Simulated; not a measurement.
# SbAs (honeycomb monolayer): band gap by G0W0 on PBE, part 2 of 2

Aim: the quasiparticle gap of SbAs (honeycomb monolayer), starting from PBE.

PBE, then G0W0 on it, plane waves, PAW. Known limits of the many-body steps: finite bands, screening cutoff and k mesh; no spin-orbit coupling in G0W0; screening cutoff under 40 eV in some runs.

So far. Step 3 (Bands along the symmetry lines): Over mesh and path the gap is 1.429 eV, from k = Γ to k = (0.000, 0.333, 0.000). The least direct gap found is 1.806 eV, at k = Γ.

## Step 4: G0W0 on the 6×6×1 mesh

G0W0 replaces the xc potential by a self-energy built once from the orbitals of the start. Levels are corrected in the window of bands that the input names, at points of the mesh.

This step: G0W0 on PBE, plane waves, PAW; PAW set soft_1.

Input file input.yaml:

```yaml
crystal:
  lattice:
    - [3.8313664449, 0.0, 0.0]
    - [-1.9156832225, 3.3180606725, 0.0]
    - [0.0, 0.0, 26.2]
  atoms:
    - { symbol: As, position: [0.3333333333, 0.6666666667, 0.5289092242] }
    - { symbol: Sb, position: [0.6666666667, 0.3333333333, 0.4710907758] }
  periodic: [true, true, false]
kpoints:
  mp_grid: { grid: [6, 6, 1] }
hamiltonian:
  xc: pbe
  pseudopotentials: { kind: paw, paw: { folder: soft_1 } }
scf:
  occupations: { method: fixed }
  convergence: { dr2_threshold: 1.0e-10 }
gw:
  n_empty_bands: 396
  ecut_chi: 65.0
  qp_bands: [v2, c2]
  qp_kpoints: band_edges
  screening: { model: contour_deformation }
```

Run with:

```
dft run input.yaml --threads 4 --pin off --max-ram 17510MiB --backend cpu --events-out ev --progress --plain --runs-dir out
```

Numbers of over 12 decimals in the logs are rounded to 6 here.

Output:

```text
[...]
Crystal: 2 atoms, lattice volume = 333.073 Å³
Basis set: ecut = 420 eV, 6519 PW (Γ)
Bands: 19, of which v1, the nominal top of the filled ones, is band 15 counted from 1 (14 counted from 0)
Symmetry: 6 space group operations
[...]
k-points: 7 of 36 (time reversal used)
[...]
SCF iter  12: F=-11340.606527 eV  HF=-11340.606527 eV  |F-HF|=2.18e-11  |Δ(HF+E_count)|=  1.53e-10  Δρ=5.10e-8  dr2=1.10e-11  ethr=1.00e-12  ⟨swp⟩=13.0  Hψ=844  notcnv=0
SCF 1 converged in 12 iterations: F = -11340.606527 eV  dr2 = 1.10e-11
[...]
G₀W₀ screening: q 1/7
[... further progress lines ...]
SCF converged after 12 iterations
Free energy (F): -11340.606527 eV
[...]
Internal energy: -11340.606527 eV  (E = F + TS)
E sigma→0 (E₀):  -11340.606527 eV
Fermi energy:    -5.057924 eV
[...]
--- Band table (eV; the first three rows and the last of 7) ---
  k-point 0: bands = [... 11 lower, -11.8507, -5.7224, -5.0579, -5.0579, -3.2519, -1.7286, -1.7286, -0.6150]
  k-point 1: bands = [... 11 lower, -11.8321, -7.0313, -5.6436, -5.5938, -2.9604, -1.4016 (-1.4015°), -1.2286, -0.1785]
  k-point 2: bands = [... 11 lower, -12.3682, -8.4076, -6.4393, -5.8852, -3.6289, -1.5960, -0.9473, 0.6606]
  k-point 6: bands = [... 11 lower, -13.5409, -9.0105, -7.1591, -6.7952, -3.4075, -1.3629, -0.6556, 2.2658]
  ° read free of the cell's end (the report's vacuum.weakly_bound_levels)
--- G₀W₀: contour deformation, 6 samples at zero and on the imaginary axis and 2 off it, 36 q-points, 396 empty bands' worth ---
  eigenvalues of the whole cell's RPA ε∞ on this k-mesh (on a slab, of 1 + 4πα/V) = 1.1531, 4.0180, 4.0180; static W/v taken at q = 0 is 0.474149
  gw.qp_kpoints: band_edges: 6 of 7 stored k-points solved, in 1 pass; an edge of the gap read off the rows below is read off those points alone
    valence top: of the k-points left out ik 5 came nearest to being solved in a further pass, in band 15 (counted from 1, as in the quasiparticle table): it holds the edge there only if its correction is more favourable than any solved in that band by at least 1.203 eV; those differ by 0.198 eV
    conduction bottom: of the k-points left out ik 5 came nearest to being solved in a further pass, in band 16 (counted from 1, as in the quasiparticle table): it holds the edge there only if its correction is more favourable than any solved in that band by at least 0.797 eV; those differ by 0.198 eV
    ik  band        ε_KS         Σx   Σc(E_QP)       V_xc       Z   E_QP_lin       E_QP  E_QP is
     0    14     -5.0579   -15.6640     0.8284   -14.4369  0.7246    -5.4616    -5.4566  root
     0    15     -5.0579   -15.6640     0.8284   -14.4369  0.7246    -5.4616    -5.4566  root
     0    16     -3.2519    -9.1342    -3.2925   -12.9780  0.7433    -2.6899    -2.7007  root
     0    17     -1.7286    -9.2681    -3.7456   -13.5580  0.7010    -1.1723    -1.1842  root
     1    14     -5.6436   -15.4731     1.0229   -14.0145  0.7194    -6.0860    -6.0792  root
     1    15     -5.5938   -13.5111     1.2502   -11.6647  0.7099    -6.2051    -6.1900  root
     1    16     -2.9604    -8.6892    -3.2656   -12.4339  0.7310    -2.4728    -2.4814  root
     1    17     -1.4016    -8.0124    -3.5364   -12.0351  0.7189    -0.9079    -0.9153  root
     2    14     -6.4393   -15.4785     1.3841   -13.6115  0.7086    -6.9322    -6.9222  root
     2    15     -5.8852   -14.5363     1.2504   -12.7569  0.7068    -6.4262    -6.4142  root
     2    16     -3.6289    -7.9176    -2.9420   -11.2237  0.7370    -3.2605    -3.2648  root
     2    17     -1.5960    -7.0128    -3.6734   -11.0718  0.7118    -1.2047    -1.2104  root
     3    14     -6.7481   -15.5097     1.5301   -13.4807  0.7037    -7.2573    -7.2471  root
     3    15     -6.6039   -14.3191     1.5226   -12.2396  0.6928    -7.1769    -7.1608  root
     3    16     -3.3089    -8.2133    -3.1682   -11.7764  0.7319    -2.9086    -2.9141  root
     3    17     -2.2306    -7.0959    -3.2969   -10.7490  0.7240    -1.8694    -1.8744  root
     4    14     -7.0795   -14.9536     1.5109   -12.9502  0.6990    -7.5845    -7.5720  root
     4    15     -5.5705   -14.3099     1.2038   -12.5603  0.7108    -6.1283    -6.1163  root
     4    16     -2.6141    -8.1484    -3.1785   -11.7468  0.7248    -2.1862    -2.1942  root
     4    17     -1.8808    -8.3948    -3.6375   -12.5248  0.7095    -1.3762    -1.3883  root
     6    14     -7.1591   -15.0947     1.8967   -12.7071  0.6709    -7.6691    -7.6500  root
     6    15     -6.7952   -14.8755     1.6503   -12.6624  0.6923    -7.3727    -7.3580  root
     6    16     -3.4075    -7.3283    -3.0273   -10.7092  0.7309    -3.0497    -3.0539  root
     6    17     -1.3629    -7.3279    -3.7661   -11.5041  0.6899    -0.9481    -0.9528  root
```

Run time: 4.9 min. Hardware: 4 threads of Arm Neoverse N1, shared host; peak memory 3.8 GiB; 19 min of CPU time.

This step gave:

| Item | Value |
| --- | --- |
| bands summed | 411 |
| plane waves in the screening matrix | 425 |
| q-points in the mesh | 36 |
| G0W0 gap over the corrected points | 2.192 eV |
| k of the valence top | 0, 0, 0 |
| k of the conduction bottom | 0, 0.3333, 0 |
| starting gap on the mesh | 1.429 eV |
| Z at the valence top | 0.7246 |
| Z at the conduction bottom | 0.7370 |
| least direct G0W0 gap over the corrected points | 2.756 eV |

Over 6 of 7 irreducible mesh points the G0W0 gap is 2.192 eV, from k = Γ to k = (0.000, 0.333, 0.000). The PBE gap of this run on the mesh is 1.429 eV. The two states that bound the G0W0 gap lie that far apart at the start, so the correction of the gap is 2.192 − 1.429 = +0.763 eV.

Labels follow the order of the start: v1 is the top filled band, c1 the lowest empty one; levels that stay degenerate share a row, the window can cut a multiplet, doubted levels are not marked in this list, bands outside the window were not corrected, and the list may be a part of the corrected levels. The levels before and after the correction (eV, zero at the valence-band top of each column):

|  | conduction bottom | valence top |
| --- | --- | --- |
| Kohn-Sham | 1.43 | 0.00 |
| G0W0 | 2.19 | 0.00 |

|  | level | occupation | energy (eV) |
| --- | --- | --- | --- |
| Kohn-Sham | Γ v2-v1 | 2 | 0.000 |
| Kohn-Sham | Γ c1 | 0 | 1.806 |
| Kohn-Sham | Γ c2 | 0 | 3.329 |
| Kohn-Sham | (0 0.333 0) v2 | 2 | -1.381 |
| Kohn-Sham | (0 0.333 0) v1 | 2 | -0.827 |
| Kohn-Sham | (0 0.333 0) c1 | 0 | 1.429 |
| Kohn-Sham | (0 0.333 0) c2 | 0 | 3.462 |
| G0W0 | Γ v2-v1 | 2 | 0.000 |
| G0W0 | Γ c1 | 0 | 2.756 |
| G0W0 | Γ c2 | 0 | 4.272 |
| G0W0 | (0 0.333 0) v2 | 2 | -1.466 |
| G0W0 | (0 0.333 0) v1 | 2 | -0.958 |
| G0W0 | (0 0.333 0) c1 | 0 | 2.192 |
| G0W0 | (0 0.333 0) c2 | 0 | 4.246 |

The parts of the quasiparticle energy for the two states that bound the G0W0 gap, in eV on the run's own scale (QP = start + Σx + Σc − Vxc, with Σc at the quasiparticle energy):

| edge | k | band | start | Σx | Σc | Vxc | Z | QP |
| --- | --- | --- | --- | --- | --- | --- | --- | --- |
| valence top | Γ | 14 | −5.058 | −15.664 | 0.828 | −14.437 | 0.725 | −5.457 |
| conduction bottom | (0.000, 0.333, 0.000) | 16 | −3.629 | −7.918 | −2.942 | −11.224 | 0.737 | −3.265 |

## Step 5: Spin-orbit coupling in PBE

This run has two-component orbitals with spin-orbit coupling.

This step: DFT, PBE with spin-orbit coupling, plane waves, PAW; PAW set soft_1.

Input file input.yaml:

```yaml
crystal:
  lattice:
    - [3.8313664449, 0.0, 0.0]
    - [-1.9156832225, 3.3180606725, 0.0]
    - [0.0, 0.0, 26.2]
  atoms:
    - { symbol: As, position: [0.3333333333, 0.6666666667, 0.5289092242] }
    - { symbol: Sb, position: [0.6666666667, 0.3333333333, 0.4710907758] }
  periodic: [true, true, false]
kpoints:
  mp_grid: { grid: [6, 6, 1] }
  band_path:
    path:
      - [0.0, 0.0, 0.0]
      - [0.5, 0.0, 0.0]
      - [0.3333333333, 0.3333333333, 0.0]
      - [0.0, 0.3333333333, 0.0]
    npoints: 1
hamiltonian:
  xc: pbe
  pseudopotentials: { kind: paw_fr, paw: { folder: soft_1 } }
scf:
  occupations: { method: fixed }
  n_extra_bands: 8
magnetization:
  noncollinear: true
  spin_orbit: true
output:
  eigenvalues: true
  forces: true
  stress: true
  write_density: true
  write_potential: true
  elf: true
  volumetric_format: npy
```

Output:

```text
[...]
non-collinear run that drives no moment, with spin-orbit: no starting moment large enough to seed its density (crystal.atoms[].spin), no starting occupations that ask for one, no magnetisation constraint and no magnetic field, so the semilocal B_xc is pinned to zero
Crystal: 2 atoms, lattice volume = 333.073 Å³
Basis set: ecut = 420 eV, 6519 PW (Γ), exchange–correlation on 54×54×360 points (8 copies of the dense FFT grid, shifted against one another)
Bands: 38, of which v1, the nominal top of the filled ones, is band 30 counted from 1 (29 counted from 0)
Symmetry: 6 space group operations + 6 with time reversal
[...]
k-points: 7 of 36 (time reversal used)
Projection manifold: j_resolved (fully-relativistic pseudo-atomic orbitals)
[...]
SCF iter   9: F=-11343.141381 eV  HF=-11343.141381 eV  |F-HF|=2.27e-9  |Δ(HF+E_count)|=   2.87e-8  Δρ=1.70e-6  dr2=5.55e-9  dr2_m=0.00e0 (ungated)  ethr=3.33e-10  |M|=0.00e0 ∫|m|=0.00e0 μB  |m|>n=0.0e0 m-floor=0.0e0 τ_xc=0.0e0  ⟨swp⟩=34.3  Hψ=3322  notcnv=0
SCF 1 converged in 9 iterations: F = -11343.141381 eV  dr2 = 5.55e-9
[...]
SCF converged after 9 iterations
Magnetization: |M| = 0.0000 μB,  M = (+0.0000, +0.0000, +0.0000) μB
Absolute magnetization: 0.0000 μB (∫|m|)
  site 0: m = (+0.0000, +0.0000, +0.0000) μB, |m| = 0.0000 μB  (R = 1.11 Å)
  site 1: m = (+0.0000, +0.0000, +0.0000) μB, |m| = 0.0000 μB  (R = 1.11 Å)
Free energy (F): -11343.141381 eV
[...]
Internal energy: -11343.141381 eV  (E = F + TS)
E sigma→0 (E₀):  -11343.141381 eV
Fermi energy:    -4.885399 eV
[...]
--- Forces (eV/Å), atoms counted from 1 ---
  atom   1  As     0.00000000     0.00000000     0.03471104
  atom   2  Sb     0.00000000    -0.00000000    -0.03471277
  max |Σ_I F_I| component: 1.73e-6 eV/Å
--- 2D stress c σ (N/m, compression-positive) ---
        0.614796      -0.000000       0.000000
       -0.000000       0.614796       0.000000
        0.000000       0.000000       0.000000
  P = ½ c Tr σ = 0.6148 N/m
--- Band table (eV; the first three rows and the last of 7) ---
  k-point 0: bands = [... 26 lower, -5.1593, -5.1593, -4.8854, -4.8854, -3.2773, -3.2773, -1.9394 (-1.9394°), -1.9394 (-1.9394°), ... 4 higher]
  k-point 1: bands = [... 26 lower, -5.7923, -5.7326, -5.4755, -5.4702, -2.9939, -2.9644, -1.5132 (-1.5132°), -1.3630 (-1.3630°), ... 4 higher]
  k-point 2: bands = [... 26 lower, -6.4992, -6.4649, -5.8837, -5.8203, -3.6601, -3.5964, -1.6446, -1.5650, ... 4 higher]
  k-point 6: bands = [... 26 lower, -7.2653, -7.0794, -6.8193, -6.7553, -3.4448, -3.3676, -1.4467, -1.2788, ... 4 higher]
  ° read free of the cell's end (the report's vacuum.weakly_bound_levels)
```

Wall time 20 s (4 threads); peak memory 1.3 GiB.

This step gave:

```
gap                             : 1.225 eV
valence top at                  : Γ
conduction bottom at            : k = (0.000, 0.333, 0.000)
least direct gap                : 1.608 eV
cell height                     : 26.20 Å
thickness between outer atoms   : 1.515 Å
ionisation potential (top face) : 5.055 eV
electron affinity (top face)    : 3.830 eV
```

Over mesh and listed points the gap is 1.225 eV, from k = Γ to k = (0.000, 0.333, 0.000). The least direct gap found is 1.608 eV, at k = Γ. PBE+SOC against PBE: 1.225 − 1.429 = −0.204 eV, with the same mesh, set of files (read in its fully relativistic form for the spin-orbit run) and cutoff, and both edges at the same k points. The spin-orbit run sees mesh and listed points alone, so its gap is an upper bound: the coupling can move an edge off these points, the more so as this crystal has no centre of inversion, and the change over the zone, its sign included where it is small, is not known.

## Step 6: Side by side

Each gap is the least one over the points named; times are wall times on shared hosts, not benchmarks. A G0W0 time includes the run's own self-consistent start. Runs with listed points see these and the mesh alone, so an edge that moves elsewhere is missed. Rows marked * are further runs, not shown as steps, whose inputs differ from the G0W0 step on the same start in the columns given; solver thresholds can differ too.

| level | mesh | files, cutoff | bands summed, screening | points | gap (eV) | valence top | conduction bottom | least direct gap (eV) | time |
| --- | --- | --- | --- | --- | --- | --- | --- | --- | --- |
| PBE | 6×6×1 | soft_1 PAW, 420 eV | - | mesh and path | 1.429 | Γ | (0.000, 0.333, 0.000) | 1.806 | 6.1 s |
| PBE+SOC | 6×6×1 | soft_1 PAW, 420 eV | - | mesh and listed points | 1.225 | Γ | (0.000, 0.333, 0.000) | 1.608 | 20 s |
| G0W0@PBE* | 6×6×1 | soft_1 PAW, 420 eV | 178, 36 eV | 6 of 7 irreducible mesh points | 2.024 | Γ | (0.000, 0.333, 0.000) | 2.631 | 64 s |
| G0W0@PBE | 6×6×1 | soft_1 PAW, 420 eV | 411, 65 eV | 6 of 7 irreducible mesh points | 2.192 | Γ | (0.000, 0.333, 0.000) | 2.756 | 4.9 min |

## Step 7: Summary of results

```
PBE gap over mesh and path                       : 1.429 eV, from k = Γ to k = (0.000, 0.333, 0.000)
G0W0@PBE gap over 6 of 7 irreducible mesh points : 2.192 eV, from k = Γ to k = (0.000, 0.333, 0.000)
PBE+SOC gap over mesh and listed points          : 1.225 eV
GW settings                                      : 6×6×1 mesh, 396 empty bands, screening to 65 eV, PAW set soft_1 files
known limits                                     : finite bands, screening cutoff and k mesh; no spin-orbit coupling in G0W0; screening cutoff under 40 eV in some runs
```

**Reading.** Over 6 of 7 irreducible mesh points the G0W0 gap is 2.192 eV, from k = Γ to k = (0.000, 0.333, 0.000). The PBE gap of this run on the mesh is 1.429 eV. The two states that bound the G0W0 gap lie that far apart at the start, so the correction of the gap is 2.192 − 1.429 = +0.763 eV. The valence state moves by −5.457 − (−5.058) = −0.399 eV and the conduction state by −3.265 − (−3.629) = +0.364 eV, on the run's own scale; with 178 bands the edge states move by −0.052 and +0.543 eV, so the split between the edges depends on the bands and cutoff. Both edges that PBE shows over mesh and path lie at k points where levels were corrected. Levels at other points were not corrected, so a lower G0W0 gap elsewhere in the zone is not ruled out. From 178 bands and 36 eV to 411 bands and 65 eV the gap moves by 2.192 − 2.024 = +0.168 eV; bands and screening cutoff rise together, so their parts are not told apart. Two runs can't test a law of convergence, so the limit is not known. PBE+SOC against PBE: 1.225 − 1.429 = −0.204 eV, with the same mesh, set of files (read in its fully relativistic form for the spin-orbit run) and cutoff, and both edges at the same k points. The spin-orbit run sees mesh and listed points alone, so its gap is an upper bound: the coupling can move an edge off these points, the more so as this crystal has no centre of inversion, and the change over the zone, its sign included where it is small, is not known. What spin-orbit coupling does to the G0W0 levels was not computed, so no sum with the G0W0 gap is formed. The G0W0 runs are scalar-relativistic. No pair of G0W0 runs that differ in the mesh alone is shown (6×6×1 is a supercell whose nearest images lie 23 Å apart), so the error from the mesh is not known here. G0W0 is shown with one set of atomic data (soft_1 PAW), so the error from the files is not known here. A screening cutoff under 40 eV is crude: G0W0@PBE with 178 bands at 36 eV.

[Paths, hosts, dates, memory and timing lines, banners, echoed tables and standing remarks are left out of the program output.]

[Logs are printed without paths, hosts, clocks, repeated set-up lines and the standing remarks that a program may print on its own settings, such as how far it seeks lower states.]

[Runs of the session that timed out or met a known fault of the program may be left out.]

[Cells called generated may have been cut or substituted from an entry of the Crystallography Open Database or the Materials Project.]

[Hosts, paths, dates, database ids (printed as entryN), source tags and the programs' standing remarks are cut or masked in the printed files.]
